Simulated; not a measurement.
### SiGe (model cell, started as CsCl type): phonons and vibrational spectra

The structure is cubic, space group Pm-3m (No. 221). Conventional cell: a = 3.199 Å, b = 3.199 Å, c = 3.199 Å, α = 90.00°, β = 90.00°, γ = 90.00°. Nearest to Si lie 8 Ge at 2.77 Å. Nearest to Ge lie 8 Si at 2.77 Å. Farther neighbours are not listed.

```
Si Ge
1.0
     3.19937    0.00000    0.00000
     0.00000    3.19937    0.00000
     0.00000    0.00000    3.19937
Si Ge
1 1
Direct
  0.00000 0.00000 0.00000
  0.50000 0.50000 0.50000
```

```yaml
method: DFT PBEsol, scalar-relativistic, plane waves, PAW
program: unnamed code
settings_of_one_run: cutoff 420 eV, 16×16×16 k-mesh, 4×4×4 q-mesh, Methfessel-Paxton occupations, smearing width 0.2 eV
cost: 2 runs, 5.7 min in all on 4 threads of Arm Neoverse V2, shared host (the runs of this entry)
notes: The structure was built from a prototype and need not be the compound’s stable phase. The program’s warnings: vibrations at or below zero. With no gap, or one that is small against the smearing, the frequencies hang on the k mesh and the smearing, most of all near Kohn anomalies. The starting cell was built on a prototype and not taken from a measurement, so the phase need not exist. These are harmonic frequencies at zero temperature: anharmonic shifts, linewidths and thermal expansion are left out.
space_group_within_0p01_a: Pm-3m
volume_per_atom: 16.4 Å³
electronic_character: no gap on this mesh
highest_optical_mode_at_the_zone_centre_no_lo_to_term: 155 cm⁻¹
lowest_optical_zone_centre_mode: 155 cm⁻¹
lowest_mode_on_the_q_mesh_acoustic_modes_at_gamma_apart: -96.6 cm⁻¹
highest_frequency_on_the_path_or_at_a_solved_wavevector: 180 cm⁻¹
imaginary_modes_on_the_4x4x4_q_mesh: yes
```

Modes are clearly imaginary (beyond 10i cm⁻¹) at 3 of the 10 irreducible wavevectors, most at q = (0.25, 0.25, 0.25) (96.6i cm⁻¹), so this structure is not a minimum of the energy. The optical modes at Γ form one degenerate level at 155 cm⁻¹.

[Logs are printed without paths, hosts, clocks, repeated set-up lines and the standing remarks that a program may print on its own settings, such as how far it seeks lower states.]

[Hosts, paths, dates, database ids (printed as entryN), source tags and the programs' standing remarks are cut or masked in the printed files.]
